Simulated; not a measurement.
# Thickness series of a HfB2/SiC/TaN junction

How fast does the current through HfB2/SiC/TaN fall with each added layer? The lower electrode is HfB2 AlB2(0001), the upper one TaN rock salt(111); the barrier is SiC zinc blende(111) (whole bilayers). In the first transport cell, after relaxation, the nearest pair of electrode and barrier is B–Si at 2.95 Å, along the normal, too long for a bond, at the lower face and N–Si at 1.79 Å, along the normal, at the upper one. A gap without bonds adds to the barrier. All share a net of side 3.097 Å, which strains the lower electrode by -1.7 %, the upper one by -0.9 % and the barrier by +0.0 %, against typed lattice constants near PBE's. The first steps treat the bulk electrodes alone.

Main program and level: unnamed code; PBE DFT, plane waves, PAW files, in the first sound run; inputs show where later runs differ.

## (1) Starting point

It takes space group P6/mmm (No. 191, hexagonal). Conventional cell: a = 3.097 Å, b = 3.097 Å, c = 3.531 Å, α = 90.00°, β = 90.00°, γ = 120.00°. Nearest to Hf lie 12 B at 2.51 Å. Nearest to B lie 3 B at 1.79 Å and 6 Hf at 2.51 Å. Farther neighbours are not listed.

Coordinates:

```cif
data_structure
_symmetry_space_group_name_H-M 'P6/mmm'
_symmetry_Int_Tables_number 191
_cell_length_a 3.0970
_cell_length_b 3.0970
_cell_length_c 3.5311
_cell_angle_alpha 90.000
_cell_angle_beta 90.000
_cell_angle_gamma 120.000
_cell_volume 29.33
loop_
_atom_site_label
_atom_site_type_symbol
_atom_site_symmetry_multiplicity
_atom_site_Wyckoff_symbol
_atom_site_fract_x
_atom_site_fract_y
_atom_site_fract_z
_atom_site_occupancy
Hf1 Hf 1 a 0.00000 0.00000 0.00000 1
B1 B 2 d 0.33333 0.66667 0.50000 1
```

## (2) The strained electrode, 3 atoms, electrode HfB2 AlB2(0001)

The electrode is held to the junction's net and relaxed along the normal; its spacing is used for the ideal lead layers.

The input, input.yaml:

```yaml
crystal:
  lattice:
    - [3.097, 0.0, 0.0]
    - [-1.5485, 2.6820806755, 0.0]
    - [0.0, 0.0, 3.5311044444]
  atoms:
    - { symbol: Hf, position: [0.0, 0.0, 0.0] }
    - { symbol: B, position: [0.3333333333, 0.6666666667, 0.5] }
    - { symbol: B, position: [0.6666666667, 0.3333333333, 0.5] }
kpoints:
  mp_grid: { grid: [12, 12, 9] }
scf:
  occupations: { method: fermi_dirac, width: 0.1 }
  max_iter: 150
hamiltonian:
  xc: pbe
relax:
  f_tol: 0.01
  max_steps: 40
  cell: { fix: [a, b, angles] }
```

On the command line:

```
> dft run input.yaml --threads 4 --pin off --max-ram 10240MiB --backend cpu --events-out ev --progress --plain --runs-dir out
```

Numbers of over 12 decimals in the logs are rounded to 6 here.

Output:

```text
Engine: dft, aarch64-unknown-linux-gnu
Pseudopotentials: kind: paw
Pseudopotential: Hf, paw, valence charge 26, recommended cutoff 420 eV (normal), Hf.paw
Pseudopotential: B, paw, valence charge 3, recommended cutoff 420 eV (normal), B.paw
Functional definition: PBE
  parameter kappa = 0.804
  parameter beta = 0.066725
  exchange = pbe_x(kappa = kappa, mu = beta*pi^2/3)
  correlation = pbe_c(beta = beta)
Crystal: 3 atoms, lattice volume = 29.331 Å³
Basis set: ecut = 420 eV, 563 PW (Γ), exchange–correlation on 48×48×48 points (8 copies of the dense FFT grid, shifted against one another)
Bands: 20, of which v1, the nominal top of the filled ones, is band 16 counted from 1 (15 counted from 0)
Symmetry: 24 space group operations
Space group: P6/mmm (ITA 191), of the structure as read, at distance tolerance 3.1e-5 Å
k-points: 95 of 1296
Non-local potential: Hf, projectors of the file, l = 0: 3, l = 1: 2, l = 2: 2, l = 3: 3
Non-local potential: B, projectors of the file, l = 0: 2, l = 1: 2, l = 2: 1
PAW form: soft (Blöchl's): semilocal exchange-correlation on the pseudo side does not see the compensation charge
PAW one-centre angular grid: Hf, 590 points (default); XC on 64 Gauss nodes
PAW one-centre angular grid: B, 110 points (default); XC on 64 Gauss nodes
Initial density: superposition of atomic densities (neutral atoms: chi_scale 0, normalization atom), corrected by the library's trained network
Initial wavefunctions: pseudopotential atomic-orbital guess
Functional: x = pbe(κ = 0.804, μ = 0.219515), c = pbe(β = 0.066725)
SCF iter   1: F=—  HF=-16036.194307 eV  |F-HF|=—  |Δ(HF+E_count)|=         —  Δρ=1.67e-3  dr2=8.43e-4  ethr=1.77e-3  ⟨swp⟩=4.1  Hψ=7457  notcnv=0
preconditioner: auto → none  [metal: Δε(μ)=0.072 eV  Ē_g=17.498 eV  σ=0.100 eV  W_gap=0.18  n_scr=8 (ndim 8)  ℏωp=37.6 eV  f_vac=0.000  D(μ)=0.23/eV (n_scr^D=0)  sad-step TF]
SCF iter   2: F=—  HF=-16036.194114 eV  |F-HF|=—  |Δ(HF+E_count)|=   1.93e-4  Δρ=9.89e-4  dr2=3.67e-4  ethr=2.64e-6  ⟨swp⟩=2.6  Hψ=4090  notcnv=0
SCF iter   3: F=—  HF=-16036.194100 eV  |F-HF|=—  |Δ(HF+E_count)|=   1.37e-5  Δρ=6.32e-4  dr2=2.02e-4  ethr=1.15e-6  ⟨swp⟩=2.0  Hψ=3274  notcnv=0
SCF iter   4: F=—  HF=-16036.194002 eV  |F-HF|=—  |Δ(HF+E_count)|=   9.81e-5  Δρ=9.19e-5  dr2=2.42e-6  ethr=6.32e-7  ⟨swp⟩=2.0  Hψ=3337  notcnv=0
SCF iter   5: F=—  HF=-16036.194018 eV  |F-HF|=—  |Δ(HF+E_count)|=   1.52e-5  Δρ=1.65e-5  dr2=4.24e-8  ethr=7.58e-9  ⟨swp⟩=2.4  Hψ=3219  notcnv=0
SCF iter   6: F=-16036.194018 eV  HF=-16036.194018 eV  |F-HF|=1.46e-9  |Δ(HF+E_count)|=   9.35e-9  Δρ=2.99e-6  dr2=2.30e-9  ethr=1.32e-10  ⟨swp⟩=2.7  Hψ=7126  notcnv=0
SCF 1 converged in 6 iterations: F = -16036.194018 eV  dr2 = 2.30e-9
  greatest PAW one-centre occupation: 0.998 electrons in one spin orbital (limit 2), on the Hf atom at site 0 (counted from 0), in its partial waves of l = 0
relax step   1: F+E_penalty+E_count = -16036.19401761 eV  Δ(F+E_penalty+E_count) = +0.000e0 eV  max|allowed force component| = 1.727e-16 eV/Å  Δτ_max = 0.0000 Å  P = +5.450 GPa  Ω = 29.331 Å³  fix = [a, b, alpha, beta, gamma]  reactions: a +9.146, b +9.146 GPa  (6 SCF iters, dr2 threshold 1.00e-7 eV, accepted)
Crystal: 3 atoms, lattice volume = 29.126 Å³
Initial density: handed on by an earlier stage of this run
Initial wavefunctions: those handed on with the density
iter 1 solved again at ethr=7.36e-7 eV; its pass at ethr=3.10e-3 eV (dr2=2.35e-4 eV) is discarded
SCF iter   1: F=—  HF=-16036.194701 eV  |F-HF|=—  |Δ(HF+E_count)|=         —  Δρ=8.37e-4  dr2=2.59e-4  ethr=7.36e-7  ⟨swp⟩=2.2  Hψ=10510  notcnv=0
preconditioner: auto → none  [metal: Δε(μ)=0.088 eV  Ē_g=17.523 eV  σ=0.100 eV  W_gap=0.22  n_scr=8 (ndim 8)  ℏωp=37.7 eV  f_vac=0.000  D(μ)=0.22/eV (n_scr^D=0)]
SCF iter   2: F=—  HF=-16036.194651 eV  |F-HF|=—  |Δ(HF+E_count)|=   5.00e-5  Δρ=3.73e-4  dr2=4.77e-5  ethr=7.36e-7  ⟨swp⟩=2.0  Hψ=3359  notcnv=0
SCF iter   3: F=—  HF=-16036.194638 eV  |F-HF|=—  |Δ(HF+E_count)|=   1.36e-5  Δρ=1.84e-4  dr2=4.46e-6  ethr=1.49e-7  ⟨swp⟩=2.0  Hψ=3049  notcnv=0
SCF iter   4: F=—  HF=-16036.194638 eV  |F-HF|=—  |Δ(HF+E_count)|=   7.47e-8  Δρ=5.65e-5  dr2=4.69e-7  ethr=1.39e-8  ⟨swp⟩=2.0  Hψ=3349  notcnv=0
SCF iter   5: F=-16036.194638 eV  HF=-16036.194638 eV  |F-HF|=5.28e-9  |Δ(HF+E_count)|=   6.77e-8  Δρ=1.15e-5  dr2=9.49e-9  ethr=9.37e-10  ⟨swp⟩=4.2  Hψ=6849  notcnv=0
SCF 2 converged in 5 iterations: F = -16036.194638 eV  dr2 = 9.49e-9
relax step   2: F+E_penalty+E_count = -16036.19463777 eV  Δ(F+E_penalty+E_count) = -6.202e-4 eV  max|allowed force component| = 1.604e-16 eV/Å  Δτ_max = 0.0000 Å  P = +7.174 GPa  Ω = 29.126 Å³  energy of the carried Pulay correction = +2.335e-4 eV  fix = [a, b, alpha, beta, gamma]  reactions: a +10.082, b +10.082 GPa  (5 SCF iters, dr2 threshold 3.00e-7 eV, accepted)
Crystal: 3 atoms, lattice volume = 29.210 Å³
iter 1 solved again at ethr=1.26e-7 eV; its pass at ethr=3.10e-3 eV (dr2=4.03e-5 eV) is discarded
SCF iter   1: F=—  HF=-16036.194895 eV  |F-HF|=—  |Δ(HF+E_count)|=         —  Δρ=3.44e-4  dr2=4.52e-5  ethr=1.26e-7  ⟨swp⟩=2.2  Hψ=10224  notcnv=0
preconditioner: auto → none  [metal: Δε(μ)=0.083 eV  Ē_g=17.524 eV  σ=0.100 eV  W_gap=0.20  n_scr=8 (ndim 8)  ℏωp=37.6 eV  f_vac=0.000  D(μ)=0.22/eV (n_scr^D=0)]
SCF iter   2: F=—  HF=-16036.194897 eV  |F-HF|=—  |Δ(HF+E_count)|=   1.74e-6  Δρ=1.52e-4  dr2=8.23e-6  ethr=1.26e-7  ⟨swp⟩=2.0  Hψ=3336  notcnv=0
SCF iter   3: F=—  HF=-16036.194895 eV  |F-HF|=—  |Δ(HF+E_count)|=   2.41e-6  Δρ=7.44e-5  dr2=7.49e-7  ethr=2.57e-8  ⟨swp⟩=2.0  Hψ=3049  notcnv=0
SCF iter   4: F=-16036.194895 eV  HF=-16036.194895 eV  |F-HF|=4.93e-8  |Δ(HF+E_count)|=   5.16e-8  Δρ=2.25e-5  dr2=7.31e-8  ethr=9.37e-10  ⟨swp⟩=4.1  Hψ=6886  notcnv=0
SCF 3 converged in 4 iterations: F = -16036.194895 eV  dr2 = 7.31e-8
relax step   3: F+E_penalty+E_count = -16036.19489451 eV  Δ(F+E_penalty+E_count) = -2.567e-4 eV  max|allowed force component| = 1.110e-16 eV/Å  Δτ_max = 0.0000 Å  P = +6.455 GPa  Ω = 29.210 Å³  energy of the carried Pulay correction = +1.370e-4 eV  fix = [a, b, alpha, beta, gamma]  reactions: a +9.690, b +9.690 GPa  (4 SCF iters, dr2 threshold 3.00e-7 eV, accepted)
Initial wavefunctions: pseudopotential atomic-orbital guess (no wavefunctions were taken with the density)
iter 1 solved again at ethr=6.71e-9 eV; its pass at ethr=3.10e-3 eV (dr2=2.15e-6 eV) is discarded
SCF iter   1: F=—  HF=-16036.194761 eV  |F-HF|=—  |Δ(HF+E_count)|=         —  Δρ=2.30e-5  dr2=7.41e-8  ethr=6.71e-9  ⟨swp⟩=3.6  Hψ=13398  notcnv=0
preconditioner: auto → none  [metal: Δε(μ)=0.081 eV  Ē_g=17.521 eV  σ=0.100 eV  W_gap=0.20  n_scr=8 (ndim 8)  ℏωp=37.6 eV  f_vac=0.000  D(μ)=0.23/eV (n_scr^D=0)]
SCF iter   2: F=—  HF=-16036.194774 eV  |F-HF|=—  |Δ(HF+E_count)|=   1.32e-5  Δρ=1.03e-5  dr2=1.04e-8  ethr=2.32e-10  ⟨swp⟩=2.0  Hψ=3056  notcnv=0
SCF iter   3: F=—  HF=-16036.194774 eV  |F-HF|=—  |Δ(HF+E_count)|=   8.99e-9  Δρ=3.71e-6  dr2=2.26e-9  ethr=3.27e-11  ⟨swp⟩=2.0  Hψ=3385  notcnv=0
SCF iter   4: F=—  HF=-16036.194774 eV  |F-HF|=—  |Δ(HF+E_count)|=  5.46e-10  Δρ=4.56e-7  dr2=7.73e-11  ethr=7.08e-12  ⟨swp⟩=2.0  Hψ=3304  notcnv=0
SCF iter   5: F=—  HF=-16036.194774 eV  |F-HF|=—  |Δ(HF+E_count)|=  4.00e-11  Δρ=3.55e-7  dr2=4.52e-11  ethr=1.00e-12  ⟨swp⟩=5.9  Hψ=9175  notcnv=0
SCF iter   6: F=-16036.194774 eV  HF=-16036.194774 eV  |F-HF|=3.64e-12  |Δ(HF+E_count)|=  1.82e-11  Δρ=8.12e-8  dr2=1.76e-12  ethr=1.00e-12  ⟨swp⟩=5.1  Hψ=8233  notcnv=0
SCF 4 converged in 6 iterations: F = -16036.194774 eV  dr2 = 1.76e-12
relax step   4: F+E_penalty+E_count = -16036.19477418 eV  Δ(F+E_penalty+E_count) = +1.203e-4 eV  max|allowed force component| = 1.542e-16 eV/Å  Δτ_max = 0.0000 Å  P = +6.449 GPa  Ω = 29.210 Å³  fix = [a, b, alpha, beta, gamma]  reactions: a +9.687, b +9.687 GPa  stress off target by 2.78e-2 GPa on what of the cell is left free  SCF on the basis re-selected at this cell (its energy is not comparable with the rows above)  (6 SCF iters)
basis re-selected at this cell: Δ(F+E_penalty+E_count) = +1.203e-4 eV, ΔP = -0.006 GPa vs the last step (what re-selecting the basis moved, of the pressure what is left beyond the Pulay correction that the steps carried, after the strain that the cell walked since its last selection, with what the two solves' SCF thresholds leave and, on support functions, any second-order correction that the steps lacked; it is no m [...]
SCF converged after 6 iterations
Free energy (F): -16036.194774 eV
Harris-Foulkes:  -16036.194774 eV  (|F-HF|=3.64e-12)
Internal energy: -16036.187221 eV  (E = F + TS)
E sigma→0 (E₀):  -16036.190998 eV
Entropy (-TS):   -0.007553 eV (-2.518 meV/atom)
Fermi energy:    20.940467 eV
--- Per-component energies (eV) ---
  E_band       = 140.182577
  E_kinetic    = 527.978050
  E_local      = -5243.491839  (includes V_loc(G=0)·N_el)
  E_nonlocal   = -1221.532377
  E_hartree    = 2504.340353
  E_xc         = -367.690817
  E_vxc        = -347.179133  (∫ρ·V_xc dr)
  E_paw        = -7085.746339  (= ΣΔE_a)
  E_vpaw       = 1415.727086  (= ΣTr[D̂ρ^β])
  E_aug_tail   = -0.000007  (compensation charges beyond the density's cutoff)
  E_ewald      = -5150.044244
  E_smearing   = -0.007553  (= −TS)
  E_closure    = -0.000000  (closes the sum)
  Σ components = -16036.194774   (vs F -16036.194774, Δ=0.00e0)
--- Forces (eV/Å), atoms counted from 1 ---
  atom   1  Hf    -0.00000000     0.00000000     0.00000000
  atom   2  B     -0.00000000     0.00000000    -0.00000000
  atom   3  B      0.00000000    -0.00000000     0.00000000
  max |Σ_I F_I| component: 3.70e-17 eV/Å
--- Stress (GPa, compression-positive) ---
        9.687099       0.000000      -0.000000
        0.000000       9.687099      -0.000000
       -0.000000      -0.000000      -0.027822
  P = ⅓ Tr σ = 6.4488 GPa (64.488 kbar)
--- Relaxed structure (3 steps of the walk, 3 accepted, 1 SCFs on fresh bases) ---
  F+E_penalty+E_count = -16036.19477418 eV   max|allowed force component| = 1.542e-16 eV/Å   (the final SCF, on the basis selected at the relaxed cell)
  cell:  # Å, volume = 29.2101 Å³
    - [3.097000, 0, 0]
    - [-1.548500, 2.682081, 0]
    - [0, 0, 3.516582]
  atoms:
    - { symbol: Hf, position: [0, 0, 0] }
    - { symbol: B, position: [0.333333, 0.666667, 0.500000] }
    - { symbol: B, position: [0.666667, 0.333333, 0.500000] }
```

Run time: 2.5 s. Hardware: 4 threads of Arm Neoverse V2, shared host; peak memory 0.38 GiB; 8.7 s of CPU time.

The steps of the relaxation:

```
step  energy less that of the first step (eV)  largest force component (eV/Å)  pressure (GPa)  volume (Å³)
   1                                   0.0000                          0.0000            5.45        29.33
   2                                  -0.0006                          0.0000            7.17        29.13
   3                                  -0.0009                          0.0000            6.45        29.21
  4*                                  -0.0008                          0.0000            6.45        29.21
```

Relaxation steps marked * repeat the geometry before them on a plane-wave basis chosen anew for their cell, so energy and pressure can jump there.

Forces are held to the 24 operations that the run works with; a distortion that breaks them can't arise in this run.

```
conventional cell, symmetrised  before  after  change
                         a (Å)   3.097  3.097  -0.0 %
                         b (Å)   3.097  3.097  -0.0 %
                         c (Å)   3.531  3.517  -0.4 %
              volume (Å³/atom)    9.78   9.74  -0.4 %
```

Final coordinates:

```xyz
3
Lattice="3.0970 0.0000 0.0000 -1.5485 2.6821 0.0000 0.0000 0.0000 3.5166" Properties=species:S:1:pos:R:3 pbc="T T T"
Hf    0.0000    0.0000    0.0000
B     0.0000    1.7881    1.7583
B     1.5485    0.8940    1.7583
```

This step gave:

| Property | Result |
| --- | --- |
| free energy | -16036.1948 eV |
| Fermi energy | 20.94 eV |
| pressure | 6.449 GPa |

[end of part 1 of 7]

[Logs are printed without paths, hosts, clocks, repeated set-up lines and the standing remarks that a program may print on its own settings, such as how far it seeks lower states.]

[Hosts, paths, dates, database ids (printed as entryN), source tags and the programs' standing remarks are cut or masked in the printed files.]
